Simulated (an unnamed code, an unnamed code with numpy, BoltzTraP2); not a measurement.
# Mg2SO (invented, CuAu-ordered zincblende type): electron mobility, acoustic against temperature, fitted and tested on a withheld row

System: Mg2SO (invented, CuAu-ordered zincblende type), 1 O, 1 S and 2 Mg in the cell, space group P-4m2. Cell as run: a = 3.941, b = 3.941, c = 3.644 Å, angles 90.0, 90.0, 90.0°, 4 atoms. From the study “What limits the mobility in Mg2SO (invented, CuAu-ordered zincblende type)”.

Method: DFT LDA, scalar-relativistic, plane waves, PAW (unnamed code). Settings shared by all rows: cutoff 420 eV. The relaxation-time mobilities include in-scattering, computed again from the inputs after a first pass without it. The continuum model cannot tell whether a carrier traps itself on a few atoms, as holes do in many halides and oxides. Two models stand side by side: the polaron model dresses the carrier and counts polar modes alone, while the relaxation-time model keeps the bare mass and adds acoustic and impurity scattering, so their mobilities need not agree. Hellwarth's formula also reads low where kT is well under the phonon energy, by about 3kT/2ħω. These are closed-form models on parabolic, isotropic bands, good for trends.

Models at n = N_ionised = 1e16 cm^-3; no intervalley or optical deformation scattering.

Results; the value marked ? is withheld:

```
temperature (K)  electron mobility, acoustic (cm²/Vs)
            100                                 17000
            150                                  9250
            200                                  6010
            300                                  3270
            400                                  2130
            500                                     ?
            700                                   918
```

Q: Choose a law, fit it, and give the withheld electron mobility, acoustic (temperature = 500 K).

**Law.** Phonon-limited mobilities often follow a power of the temperature over a limited range, a straight line of ln μ against ln T. Only rows from 200 K up are used. In symbols, ln μ = c0 + c1 ln T, with electron mobility, acoustic in cm²/Vs.

**Fit.** Least squares on 4 rows: the means are 5.88617 for ln T and 7.81995 for ln μ; the sums about the means are Sxx = 0.832076 and Sxy = -1.24764. So c1 = Sxy/Sxx = -1.4994 and c0 = 7.81995 − c1 × 5.88617 = 16.646.

```
temperature (K)    ln T    ln μ  computed     fit  computed − fit
            200  5.2983  8.7012      6010  6013.3            -3.3
            300  5.7038  8.0925      3270  3273.9            -3.9
            400  5.9915  7.6639      2130  2126.7             3.3
            700  6.5511  6.8222       918   919.0            -1.0
```

The exponent is c1 = -1.5, so μ goes as T^-1.5 over this range. This recovers the T^(−3/2) law that the deformation-potential formula has built in.

**Prediction.** At temperature = 500 K, ln T = 6.2146, the fit gives ln μ = 7.3278, so the law predicts 1522.1 cm²/Vs. The computed value is 1520 cm²/Vs, 2.1 below the prediction (0.1 % of it). The row lies between fitted rows, so this is an interpolation.

Measured cost of this study's runs, whether or not they are used above (Mg2SO, 4 atoms), all on 2 threads of AMD EPYC 7R43 (Zen 3), shared host:

| program | run | level | k-mesh | cutoff | dense mesh | runs | wall time |
| --- | --- | --- | --- | --- | --- | --- | --- |
| unnamed code | SCF | LDA | 6×6×4 | 420 eV | – | 1 | 2 s |
| unnamed code | cell relaxation | LDA | 6×6×4 | 420 eV | – | 1 | 17 s |
| unnamed code | cell relaxation | LDA | 8×8×6 | 420 eV | – | 1 | 2.2 min |
| unnamed code | cell relaxation | LDA | 6×6×6 | 420 eV | – | 2 | 5.7 to 21 s each |
| unnamed code | SCF, dense-mesh levels and bands, from a saved state | LDA | 6×6×6 | 420 eV | 14×14×16 | 1 | 26 s |
| unnamed code | SCF and states at listed k-points, from a saved state | LDA | 6×6×6 | 420 eV | – | 1 | 20 s |
| BoltzTraP2 | BoltzTraP2 interpolation and integration | LDA | – | – | 14×14×16 | 1 | 9.1 s |
| unnamed code | relaxation of atoms and states at listed k-points | LDA | 6×6×6 | 420 eV | – | 6 | 8.8 to 20 s each |
| unnamed code | SCF | LDA, spin-orbit | 6×6×6 | 420 eV | – | 1 | 10 s |
| unnamed code | SCF | LDA | 6×6×6 | 420 eV | – | 1 | 7 s |
| unnamed code | DFPT phonons | LDA | 6×6×6 | 420 eV | – | 1 | 1.8 min |

[Launcher and loader lines and one remark on files are left out of these logs.]

[Logs are printed without paths, hosts, clocks, repeated set-up lines and the standing remarks that a program may print on its own settings, such as how far it seeks lower states.]

[Hosts, paths, dates, database ids (printed as entryN), source tags and the programs' standing remarks are cut or masked in the printed files.]
